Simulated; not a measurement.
# Calculated records

```xyz
2
Lattice="2.952 0.000 0.000 0.000 2.952 0.000 0.000 0.000 2.952" Properties=species:S:1:pos:R:3 pbc="T T T" subject="Is LiMo in the B2 ordering a stable metal?" method="DFT PBEsol, scalar-relativistic, plane waves, PAW" program="unnamed code" settings_of_one_run="cutoff 420 eV, 8×8×8 k-mesh, Methfessel-Paxton occupations, smearing width 0.2 eV, 2×2×2 q-mesh" cost="5 runs, 18 s in all on 4 threads of Arm Neoverse V1, shared host (the runs of this entry)" notes="The structure was built from a prototype and need not be the compound’s stable phase. The program’s warnings: vibrations at or below zero. The structure is a hand-built model." phonon_run_of_the_rows_without_a_label_of_their_own="PBEsol, q 2×2×2, k 8×8×8" softest_mode_on_the_q_mesh="-148 cm⁻¹ at q = (0, 0.5, 0.5)" highest_frequency_solved_or_plainly_interpolated="536 cm⁻¹"
Li    0.000    0.000    0.000
Mo    1.476    1.476    1.476
```

[Logs are printed without paths, hosts, clocks, repeated set-up lines and the standing remarks that a program may print on its own settings, such as how far it seeks lower states.]

[Hosts, paths, dates, database ids (printed as entryN), source tags and the programs' standing remarks are cut or masked in the printed files.]
